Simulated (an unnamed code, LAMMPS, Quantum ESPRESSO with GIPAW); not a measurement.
# From local structure to NMR parameters in P6Ca3O18

The model is a phosphate glass of 27 atoms, P6Ca3O18, relaxed by DFT.

```
P Ca O
1.0
     7.42682    0.11998    0.24316
     0.11998    7.22470   -0.33107
     0.24316   -0.33107    7.13590
P Ca O
6 3 18
Direct
  0.48388 0.70346 0.40755
  0.90351 0.66470 0.39795
  0.03107 0.34173 0.93066
  0.98180 0.74815 0.99574
  0.43599 0.28939 0.86853
  0.94440 0.25562 0.33561
  0.46469 0.20421 0.33174
  0.50284 0.79265 0.93935
  0.17797 0.97581 0.62702
  0.80475 0.84867 0.99220
  0.15515 0.82571 0.92014
  0.94383 0.79876 0.55684
  0.39277 0.20796 0.67148
  0.70522 0.65629 0.34645
  0.01960 0.69986 0.20967
  0.99227 0.20324 0.77497
  0.40599 0.51705 0.35842
  0.23000 0.36149 0.98109
  0.43691 0.85631 0.28042
  0.92150 0.30566 0.12069
  0.95932 0.54160 0.88923
  0.11925 0.15016 0.35438
  0.76678 0.18306 0.39622
  0.53636 0.46713 0.88362
  0.45791 0.78173 0.61394
  0.96811 0.46314 0.44078
  0.49027 0.13856 0.99422
```

Atoms are numbered through the whole cell, in this order.

```
atom  surroundings   further  mean bond (Å)  bridge angle (°)
  P1            Q1  next 1 P          1.566               149
  P2            Q3  next 3 P          1.550               140
  P3            Q3  next 3 P          1.550               137
  P4            Q2  next 2 P          1.566               135
  P5            Q1  next 1 P          1.575               134
  P6            Q2  next 2 P          1.565               138
```

Estimate the calculated NMR parameters of the sites listed (PBE; shieldings by GIPAW, field gradients by a separate PAW run).

Shifts follow from reference lines fitted to measured solids with this functional and these files. 31P: δ = (280.8 − σ) / 1.327, zero at 85 % H3PO4, fitted to 6 measured sites in AlPO4, BPO4, CaHPO4·2H2O, GaPO4, Li3PO4 and NH4H2PO4, with a scatter of 0.93 ppm (standard error over the points kept). Those crystals were relaxed in atoms and cell by the unnamed code on the PAW set used for this model (soft_1). The σ that goes into the line is σ_iso plus the shape term of a spherical sample, 7.6 ppm here. No line is used for 43Ca: fewer than four measured compounds were at hand. Of the shifts, some of 31P (fitted from -29.55 to 10.8 ppm) lie beyond the fitted range, where the error can exceed the scatter.

σ_iso holds no macroscopic shape term. These nuclei have spin ½ and no quadrupolar coupling.

| atom | σ_iso (ppm) | span (ppm) | δ_iso (ppm) |
| --- | --- | --- | --- |
| P1 | 292.5 | 202.2 | -14.6 |
| P2 | 333.2 | 193.3 | -45.2 |
| P3 | 325.6 | 199.5 | -39.5 |
| P4 | 310.8 | 302.2 | -28.4 |
| P5 | 288.3 | 216.5 | -11.4 |
| P6 | 313.7 | 307.7 | -30.6 |

The mean 31P shift falls with the number of bridging anions, by 13 to 16 ppm per bridge from Q1 to Q3, the order on which Qn assignments rest, though with so few atoms angles weigh in as well. A cell this small, quenched at 20 K/ps, samples local units but gives no reliable shares of them. The k mesh (2×2×2, shifted) is coarse and was not converged for this cell. The reference line of 31P has a scatter of 0.93 ppm.

Measured cost of this study's runs, whether or not they are used above (PBE, CaP2O6, 27 atoms, k-mesh 2×2×2), on shared hosts:

| program | run | cutoff | hardware | wall time |
| --- | --- | --- | --- | --- |
| unnamed code | SCF and fields at the nuclei | 420 eV | 4 threads of Arm Neoverse V2 | 9.5 s |

Each time is that of one step. Some steps read the files of earlier runs, which need not all be listed here.

[Logs are printed without paths, hosts, clocks, repeated set-up lines and the standing remarks that a program may print on its own settings, such as how far it seeks lower states.]

[Hosts, paths, dates, database ids (printed as entryN), source tags and the programs' standing remarks are cut or masked in the printed files.]

[Where a shifted k mesh is named, it is that of the shielding runs; field gradients and relaxations by the unnamed code can have run on the unshifted mesh.]

[This study's Quantum ESPRESSO runs used a patched development version (8.0dev).]
